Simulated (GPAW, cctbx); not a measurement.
## GaN: what bonding does to one electron reflection, worked out

GaN, Fm-3m (no. 225), a = 4.2836 Å, b = 4.2836 Å, c = 4.2836 Å, α = 90.00°, β = 90.00°, γ = 90.00°.

| atom | mult. | x | y | z |
| --- | --- | --- | --- | --- |
| Ga1 | 4 | 0 | 0 | 0 |
| N1 | 4 | 1/2 | 0 | 0 |

The structure was built from the rock-salt structure type, with a starting volume within about 10 % of a database entry's, and then relaxed; it need not be the stable form.

A DFT run (GPAW, PBE, 550 eV, 8×8×8 k-points, Fermi–Dirac width 0.05 eV) gives the static X-ray structure factor of 111 as 79.776 e for the conventional cell; superposed free atoms give 81.265 e. **Problem.** Find the Fourier component V of the crystal potential and the two-beam extinction distance at 80 kV in both cases.

### 1. Geometry

The cell volume is Ω = 78.60 Å³ and d(111) = 2.4731 Å, so g = 1/d = 0.4044 Å⁻¹.

### 2. The nuclei

Electrons feel nuclei as well as electrons, so the nuclear charges are summed with the same phases.

Phase sums Σ exp(2πi h·x), turned so that the total is real and positive: Ga +4.000, N -4.000. Then F_Z = 31 × (+4.000) + 7 × (-4.000) = 96.00 e. The electron term has the same sign for this reflection.

### 3. Mott–Bethe

Poisson's equation, term by term, gives V = (e/4πε₀)(F_Z − F)/(πΩg²), with e/4πε₀ = 14.3996 V Å.

The prefactor is 14.3996 × 2.4731²/(π × 78.60) = 0.35667 V per electron. Free atoms: (96.00 − 81.265) × 0.35667 = 5.256 V. Crystal: (96.00 − 79.776) × 0.35667 = 5.787 V. F changes by -1.83 % and V by +10.1 %: the same 1.49 e is measured against F_Z − F = 14.7 e in place of F = 81.3 e.

### 4. Extinction distance

In the two-beam case ξ = 1/(λU) with U = 2γm₀eV/h², that is ξ = 150.41 V Å²/(γλV).

At 80 kV, λ = 0.04176 Å and γ = 1.1566. Free atoms: ξ = 593 Å. Crystal: ξ = 538 Å. The thickness fringes go as sin²(πt/ξ), so the two patterns slip by a quarter of a period when t|1/ξ₁ − 1/ξ₀| = 1/4, at t ≈ 147 nm. Thermal motion, absorption and many-beam coupling, left out here, change a real pattern.

### 5. Answer

V(111) is 5.79 V against 5.26 V, and ξ is 538 against 593 Å. Limits: static atoms, two beams.

Measured cost of the runs behind these results (GaN), on shared hosts:

| program | run | level | atoms | k-mesh | cutoff | hardware | wall time |
| --- | --- | --- | --- | --- | --- | --- | --- |
| GPAW | relaxation | PBE | 2 | 6×6×6 | 900 eV | 4 MPI ranks of Arm Neoverse V1 | 11 s |
| GPAW | SCF and density | PBE | 2 | 8×8×8 | 550 eV | 4 MPI ranks of Arm Neoverse V1 | 4.9 s |
| cctbx | structure factors | – | – | – | – | 1 thread of Arm Neoverse V1 | 0.29 s |

Each time is that of one step. Some steps read the files of earlier runs, which need not all be listed here.
